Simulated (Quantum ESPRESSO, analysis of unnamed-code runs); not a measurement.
# Local-mode frequency of hydrogen on a fluorine site in LiF: plane-wave cutoff error and total-energy error

Hydrogen on a fluorine site in rock-salt LiF, with the supercell neutral, is in effect an H⁻ ion in a cage of six Li⁺ ions. Being light, it vibrates in a local mode above the lattice vibrations. Calculating that mode takes many force evaluations, whereas a total energy takes one relaxation. If the cutoff errors of the two were proportional, the energy alone would show what a cheap cutoff does to the frequency. The test is made at 422 eV, where only the energy error x_w is taken as known.

| quantity | symbol | value | unit | origin |
| --- | --- | --- | --- | --- |
| x at 422 eV (volume per atom 7.083 Å³) | x_w | 85.76 | meV/atom | computed [1] |
| lowest cutoff | E_1 | 340 | eV | from the table |
| next cutoff among the rows | E_2 | 517 | eV | from the table |
| withheld cutoff | E_w | 422 | eV | setting of the withheld run |
| y at the lowest cutoff | y_1 | 1223.4 | cm⁻¹ | computed [2] |
| y at the next one | y_2 | 1018.1 | cm⁻¹ | computed [2] |

[1] Computed: Quantum ESPRESSO 7.5, plane-wave DFT, LDA, GBRV 1.5 LDA potentials; relaxation of all atoms of a defect supercell at fixed charge in a uniform background.

[2] Computed: Quantum ESPRESSO 7.5, plane-wave DFT, LDA, GBRV 1.5 LDA potentials; harmonic modes of the atoms near the defect from central differences of forces, the other atoms held.

The line is to be drawn through four other cutoffs. The energy error x is counted from the run at 789 eV, not from a complete basis.

Rows of the fit: cutoff, volume per atom of the relaxed host, ground-state energy per atom x over that at 789 eV, and y = highest local mode (H) (computed: Quantum ESPRESSO 7.5, plane-wave DFT, LDA, GBRV 1.5 LDA potentials; harmonic modes of the atoms near the defect from central differences of forces, the other atoms held):

| cutoff (eV) | Ω (Å³) | x (meV/atom) | y (cm⁻¹) |
| --- | --- | --- | --- |
| 340 | 6.284 | 644.35 | 1223.4 |
| 517 | 7.450 | 4.59 | 1018.1 |
| 612 | 7.483 | 0.35 | 1013.0 |
| 789 | 7.484 | 0 | 1013.0 |

## A student's solution (it contains one error)

The missing plane waves raise the energy by x. If a fixed share of this error enters the force constant, the frequency is

y = y∞ + b x.

The means over the four rows are x̄ = 162.32 meV/atom and ȳ = 1066.9 cm⁻¹. The sums over the rows are

S_xx = Σ(x − x̄)² = 3.098×10⁵ (meV/atom)²

S_xy = Σ(x − x̄)(y − ȳ) = 1.006×10⁵ (meV/atom) cm⁻¹

The slope and intercept follow:

b = S_xy/S_xx = (1.006×10⁵)/(3.098×10⁵) = 0.3247 cm⁻¹ per meV/atom

a = ȳ − b x̄ = 1066.9 − 0.3247 × 162.32 = 1014.2 cm⁻¹

At 422 eV the line gives

y_w = 1014.2 + 0.3247 × 644.35 = 1223.4 cm⁻¹.

## The energy error belongs to its own cutoff

The slope and intercept are right, but the last line uses the energy error of the 340 eV run. The result gives this away, since it equals the frequency in the first row. A cutoff between 340 and 517 eV should give a frequency between those of the first two rows.

## What the missing waves do to a force constant

In atomic units, a basis with cutoff E leaves out the waves with G²/2 > E. Treated in second order, and without coupling among themselves, they would lower the energy by

T(E) = Σ |⟨G|H|ψ⟩|²/(G²/2 − ε),

summed over the occupied states ψ and the missing waves G. This tail is nearly a sum over atoms and falls quickly with E.

The force constant for a displacement u of the hydrogen is k = ∂²E_tot/∂u². The part of the tail that travels unchanged with an atom drops out of it. Since the cell was relaxed anew at each cutoff, a volume error δΩ also enters:

δk = ∂²T/∂u² + (∂k/∂Ω) δΩ

With y ∝ √k, a small error gives δy/y = δk/(2k). The straight line therefore needs the sum of the two terms of δk to be proportional to x, which is an assumption.

## The working redone

With the energy error of the 422 eV run,

y_w = 1014.2 + 0.3247 × 85.76 = 1042.0 cm⁻¹.

Interpolation in the cutoff itself, between the first two rows, ignores how fast the tail falls:

y_w(lin) = 1223.4 + (1018.1 − 1223.4) × (422 − 340)/(517 − 340)
= 1223.4 − 205.3 × 82/177 = 1128.3 cm⁻¹

The line also offers a tolerance. To keep the frequency within 2 cm⁻¹, the energy error should stay below

x_tol = 2/0.3247 = 6.2 meV/atom.

The table contradicts this. At 517 eV the energy error is only 4.59 meV/atom, yet the frequency is already 5.1 cm⁻¹ above its value at 789 eV. That is about 1.1 cm⁻¹ per meV/atom, over three times the fitted slope. The fit hides this because three of its rows lie close together near x = 0, so the 340 eV run alone sets the slope.

| quantity | by hand | reference | unit | hand value less reference |
| --- | --- | --- | --- | --- |
| y at the withheld cutoff: line in the energy error against its own runs | 1042.0 | 1077.0 (a) | cm⁻¹ | −35 |
| the same, linear in the cutoff | 1128.3 | 1077.0 (a) | cm⁻¹ | +51 |

(a) Full calculation, as in [2].

## Why the line falls short

The reference is a full calculation at 422 eV with the same method, so the comparison tests the rule for the cutoff error alone. The line is 35 cm⁻¹ too low and the interpolation in the cutoff 51 cm⁻¹ too high. The line is the better of the two, but it finds less than half of the true rise of 64.0 cm⁻¹ above the 789 eV value.

Replacing the square root in y ∝ √k by a straight line explains little. It makes the estimate too low, but only by roughly 2 cm⁻¹.

The volumes point to the main cause. Relative to the run at 789 eV, in rounded figures:

- at 517 eV the frequency and the inverse of the volume are both higher by about 0.5 %;
- at 422 eV the frequency is higher by about 6.3 %, the inverse of the volume by about 5.7 %;
- at 340 eV the rises are about 21 % and 19 %.

The frequency thus rises about as the inverse of the volume, and slightly more strongly at the two lowest cutoffs. These numbers show that the frequency error follows the volume. That the volume causes nearly all of it is an inference, since no runs at different cutoffs in one fixed cell are used here.

The volume error is not proportional to x. It comes from the false inward pull that arises when a cell is relaxed with a fixed set of plane waves, here those of the starting cell. Shrinking the cell then raises the effective cutoff as Ω^(−2/3) and lowers the tail. The pull therefore depends on the slope of T(E), not on its size. The full calculation shows it directly: with the plane waves chosen afresh in the final cell, a stress of about 55 GPa at 340 eV and 8 GPa at 422 eV still draws the cell inward. These volumes are thus not stress-free at their stated cutoffs. From 340 to 422 eV x falls by a factor of about 7.5, and from 422 to 517 eV by about 19, so the slope grows relative to the tail as the cutoff rises. At 340 eV the shrinkage is also limited, because the crystal stiffens under compression and the pull weakens as the effective cutoff rises. All this puts the 422 eV frequency above the straight line.

## What the miss says about hydrogen in LiF

The frequency error is not proportional to the total-energy error over this range, and the rule's 1042.0 cm⁻¹ is a poor substitute for the full calculation. Much of the energy tail probably belongs to the compact 2p shell of fluorine, and it largely cancels when the hydrogen moves. The size of the Li⁺ cage does not cancel: squeezing it stiffens the restoring force on H⁻. For this defect, the convergence of the lattice constant is a better guide to the local mode than that of the total energy.

Wall times in the study that this comes from, which may hold more runs than are used here (Quantum ESPRESSO's pw.x, LDA), on shared hosts:

| run | formula | atoms | k-mesh | cutoff | hardware | runs | wall time |
| --- | --- | --- | --- | --- | --- | --- | --- |
| cell relaxation | LiF | 2 | 9×9×9 | 340.1 eV to 612.3 eV | 4 MPI ranks of Arm Neoverse V1 | 4 | 2.2 to 4.7 s each |
| relaxation of atoms | Li32HF31 | 64 | – | 340.1 eV to 612.3 eV | 4 MPI ranks of Arm Neoverse V1 | 4 | 36 to 91 s each |
| SCF | Li32HF31 | 64 | – | 340.1 eV to 612.3 eV | 4 MPI ranks of Arm Neoverse V1 | 168 | 3.8 to 9.2 s each |
| cell relaxation | LiF | 2 | 9×9×9 | 789.1 eV | 4 MPI ranks of Arm Neoverse N1 | 1 | 11 s |
| relaxation of atoms | Li32HF31 | 64 | – | 789.1 eV | 4 MPI ranks of Arm Neoverse N1 | 1 | 4.1 min |
| SCF | Li32HF31 | 64 | – | 789.1 eV | 4 MPI ranks of Arm Neoverse N1 | 42 | 21 to 24 s each |
